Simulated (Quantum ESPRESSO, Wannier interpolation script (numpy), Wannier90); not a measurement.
# 1T TaSSe monolayer: spin Hall conductivity from Wannier functions, part 2 of 3

How well does 1T TaSSe monolayer turn a charge current into a spin current?

Quantum ESPRESSO and Wannier90; PBE, plane waves, spinors with spin–orbit coupling; Wannier interpolation.

So far. Step 3 (Relaxation): Over 8 geometries the lattice constant goes from 3.462 to 3.443 Å and the thickness between the outer atoms from 3.15 to 3.18 Å; the total force ends at 0.0077 eV/Å. Step 4 (SCF on spinors): The run, held to time reversal, converged; its Fermi energy lies at 1.19 eV on this program's zero.

**8. Wannier90**

Level of this step: PBE plane-wave DFT on spinors with spin-orbit coupling, PseudoDojo norm-conserving fully relativistic potentials; Wannier functions (Wannier90).

Wannier90 first disentangles the subspace, then fixes the gauge.

Contents of w.win:

```
num_wann = 28
num_bands = 94
exclude_bands = 1-18
dis_win_max = 21.74
dis_froz_max = 4.19
dis_num_iter = 200
dis_conv_tol = 1e-7
dis_mix_ratio = 0.8
num_iter = 200
conv_tol = 1e-6
conv_window = 4
num_print_cycles = 50
guiding_centres = true
spinors = true
spn_formatted = true
write_u_matrices = true
begin projections
f=-0.000000,-0.000000,0.504354:s;d
f=0.333333,0.666667,0.595611:s;p
f=0.666667,0.333333,0.400034:s;p
end projections
begin unit_cell_cart
ang
 3.44341454 0.00000000 0.00000000
 -1.72170727 2.98208447 0.00000000
 0.00000000 0.00000000 16.25000000
end unit_cell_cart
begin atoms_frac
Ta -0.00000000 -0.00000000 0.50435442
S 0.33333333 0.66666667 0.59561138
Se 0.66666667 0.33333333 0.40003419
end atoms_frac
mp_grid = 5 5 1
begin kpoints
 0.0000000000 0.0000000000 0.0000000000
 0.0000000000 0.2000000000 0.0000000000
 0.0000000000 0.4000000000 0.0000000000
 ... (the rest of the uniform mesh)
end kpoints
```

Run with:

```console
> OMP_NUM_THREADS=1 mpirun -n 4 wannier90.x w > wannier90.out
```

The log of the run:

```text
[excerpt: banners, tables of k-points and intermediate centres left out]
                                    SYSTEM
                                    ------
                              Lattice Vectors (Ang)
                    a_1     3.443415   0.000000   0.000000
                    a_2    -1.721707   2.982084   0.000000
                    a_3     0.000000   0.000000  16.250000
                   Unit Cell Volume:     166.86399  (Ang^3)
                        Reciprocal-Space Vectors (Ang^-1)
                    b_1     1.824696   1.053489  -0.000000
                    b_2     0.000000   2.106978   0.000000
                    b_3     0.000000  -0.000000   0.386658
 *----------------------------------------------------------------------------*
 |   Site       Fractional Coordinate          Cartesian Coordinate (Ang)     |
 +----------------------------------------------------------------------------+
 | ta   1   0.00000   0.00000   0.50435   |    0.00000   0.00000   8.19576    |
 | s    1   0.33333   0.66667   0.59561   |   -0.00000   1.98806   9.67868    |
 | se   1   0.66667   0.33333   0.40003   |    1.72171   0.99403   6.50056    |
 *----------------------------------------------------------------------------*
                                ------------
[... cut ...]
  WF centre and spread   10  ( -0.064358, -0.342743, -8.074427 )     1.59954162
  WF centre and spread   11  (  0.136998,  0.151654, -8.014593 )     1.67814502
  WF centre and spread   12  (  0.136999,  0.151653, -8.014593 )     1.67814604
  WF centre and spread   13  ( -0.000354,  1.988213, -6.076205 )     1.13997021
  WF centre and spread   14  ( -0.000354,  1.988213, -6.076205 )     1.13997021
  WF centre and spread   15  ( -0.482252,  2.266064, -6.846830 )     1.14891954
  WF centre and spread   16  ( -0.482252,  2.266064, -6.846830 )     1.14891956
  WF centre and spread   17  (  0.482884,  2.266579, -6.846158 )     1.14926068
  WF centre and spread   18  (  0.482884,  2.266579, -6.846158 )     1.14926063
  WF centre and spread   19  ( -0.002203,  1.431290, -6.846163 )     1.15042849
  WF centre and spread   20  ( -0.002203,  1.431290, -6.846163 )     1.15042850
  WF centre and spread   21  (  1.721682,  0.994044,  6.961453 )     1.14651016
  WF centre and spread   22  (  1.721682,  0.994044,  6.961453 )     1.14651016
  WF centre and spread   23  (  2.194206,  1.266805,  6.249480 )     1.11280170
  WF centre and spread   24  (  2.194206,  1.266805,  6.249480 )     1.11280171
  WF centre and spread   25  (  1.249192,  1.266808,  6.249446 )     1.11355049
  WF centre and spread   26  (  1.249192,  1.266808,  6.249446 )     1.11355048
  WF centre and spread   27  (  1.721696,  0.448418,  6.249504 )     1.11328652
  WF centre and spread   28  (  1.721696,  0.448418,  6.249504 )     1.11328651
  Sum of centres and spreads ( 13.774819, 23.857175, -3.328093 )    38.22492978
         Spreads (Ang^2)       Omega I      =    32.549316201
        ================       Omega D      =     0.041612821
                               Omega OD     =     5.634000745
    Final Spread (Ang^2)       Omega Total  =    38.224929767
 Writing checkpoint file w.chk... done
 *---------------------------------------------------------------------------*
 |                               PLOTTING                                    |
 *---------------------------------------------------------------------------*
 *===========================================================================*
 *===========================================================================*
 All done: wannier90 exiting
```

Wannier90's subspace iteration was stopped at its cap, which is common practice; the check of the interpolation is the first test of the model.

This step gave:

```yaml
gauge_invariant_spread: 32.55 Å²
diagonal_spread: 0.04161 Å²
off_diagonal_spread: 5.634 Å²
total_spread: 38.22 Å²
```

**9. Check of the interpolation**

Before any sum the model is held against the path.

Contents of w.win:

```
(the same file with)
geninterp = true
```

Run with:

```console
> OMP_NUM_THREADS=1 postw90.x w > geninterp.out
```

The log of the run:

```text
[excerpt: banners, tables of k-points and intermediate centres left out]
                                    SYSTEM
                                    ------
                              Lattice Vectors (Ang)
                    a_1     3.443415   0.000000   0.000000
                    a_2    -1.721707   2.982084   0.000000
                    a_3     0.000000   0.000000  16.250000
                   Unit Cell Volume:     166.86399  (Ang^3)
                        Reciprocal-Space Vectors (Ang^-1)
                    b_1     1.824696   1.053489  -0.000000
                    b_2     0.000000   2.106978   0.000000
                    b_3     0.000000  -0.000000   0.386658
 *----------------------------------------------------------------------------*
 |   Site       Fractional Coordinate          Cartesian Coordinate (Ang)     |
 +----------------------------------------------------------------------------+
 | ta   1   0.00000   0.00000   0.50435   |    0.00000   0.00000   8.19576    |
 | s    1   0.33333   0.66667   0.59561   |   -0.00000   1.98806   9.67868    |
 | se   1   0.66667   0.33333   0.40003   |    1.72171   0.99403   6.50056    |
 *----------------------------------------------------------------------------*
 *-------------------------------- POSTW90 -----------------------------------*
 |  Number of Wannier Functions               :                28             |
 |  Number of electrons per state             :                 1             |
 |  Scissor shift applied to conduction bands :             0.000             |
 |  Number of valence bands                   :       not defined             |
 |  Fermi energy (eV)                         :             0.000             |
 |  Output verbosity (1=low, 5=high)          :                 1             |
[... cut ...]
 *----------------------------------------------------------------------------*
 *----------------------------------------------------------------------------*
 *------------------------Generic Band Interpolation--------------------------*
 |  Compute Properties at given k-points      :                 T             |
 |  Calculate band gradients                  :                 F             |
 |  Write data into a single file             :                 T             |
 *----------------------------------------------------------------------------*
 *---------------------------------- K-MESH ----------------------------------*
 +----------------------------------------------------------------------------+
 |                    Distance to Nearest-Neighbour Shells                    |
 |                    ------------------------------------                    |
 |          Shell             Distance (Ang^-1)          Multiplicity         |
 |          -----             -----------------          ------------         |
 +----------------------------------------------------------------------------+
 | The b-vectors are chosen automatically                                     |
 | The following shells are used:                       1,  2                 |
 +----------------------------------------------------------------------------+
 |                        Shell   # Nearest-Neighbours                        |
 |                        -----   --------------------                        |
 |                          1               2                                 |
 |                          2               6                                 |
 +----------------------------------------------------------------------------+
 | Completeness relation is fully satisfied [Eq. (B1), PRB 56, 12847 (1997)]  |
 +----------------------------------------------------------------------------+
 |                  b_k Vectors (Ang^-1) and Weights (Ang^2)                  |
 |                  ----------------------------------------                  |
 |            No.         b_k(x)      b_k(y)      b_k(z)        w_b           |
 |            ---        --------------------------------     --------        |
 +----------------------------------------------------------------------------+
 |                           b_k Directions (Ang^-1)                          |
 |                           -----------------------                          |
 |            No.           x           y           z                         |
 |            ---        --------------------------------                     |
 +----------------------------------------------------------------------------+
 Reading restart information from file w.chk :
 written on   at 00:12:27 ... done
 *---------------------------------------------------------------------------*
 |                      Generic Band Interpolation routines                  |
 *---------------------------------------------------------------------------*
 |                                All done.                                  |
 *---------------------------------------------------------------------------*
 *===========================================================================*
 *===========================================================================*
 All done: postw90 exiting
```

Wannier model against the run's bands. The electronic bands at the labelled points (eV, zero at the Fermi level; # counts the bands kept):

```
  point     #9    #10    #11    #12    #13    #14   #15   #16
      Γ  -0.52  -0.52  -0.26  -0.26   0.01   0.01  0.14  0.14
halfway  -2.18  -2.08  -1.68  -1.64  -0.51  -0.48  1.38  1.46
      M  -2.79  -2.79  -1.67  -1.67  -1.02  -1.02  2.15  2.15
halfway  -3.34  -3.25  -2.83  -2.78   0.09   0.11  1.93  1.97
      K  -3.48  -3.43  -3.40  -3.34   1.25   1.26  1.35  1.39
halfway  -2.83  -2.73  -2.02  -1.93   0.16   0.27  0.74  0.90
      Γ  -0.52  -0.52  -0.26  -0.26   0.01   0.01  0.14  0.14
```

The same for DFT:

```
point     #9    #10    #11    #12    #13    #14   #15   #16
    Γ  -0.52  -0.52  -0.26  -0.26   0.01   0.01  0.14  0.14
    M  -2.81  -2.81  -1.69  -1.69  -1.03  -1.03  2.18  2.18
    K  -3.48  -3.43  -3.40  -3.34   1.22   1.24  1.31  1.40
    Γ  -0.52  -0.52  -0.26  -0.26   0.01   0.01  0.14  0.14
```

This step gave:

* miss along the path near the Fermi energy, r.m.s.: 0.0137 eV
* miss along the path near the Fermi energy, largest: 0.0385 eV

[end of part 2 of 3]

[Logs and program files are shortened in this print: banners, set-up blocks, solver, clock and traceback lines can be left out without a mark of their own.]

[Logs are printed without paths, hosts, clocks, repeated set-up lines and the standing remarks that a program may print on its own settings, such as how far it seeks lower states.]

[Hosts, paths, dates, database ids (printed as entryN), source tags and the programs' standing remarks are cut or masked in the printed files.]

[Where a cell is said to come from a database of computed structures, the database is the Materials Project.]

[Lattice constants of own cells that a recipe calls measured were typed without a cited source.]

[This study's Quantum ESPRESSO runs used version 7.5.]
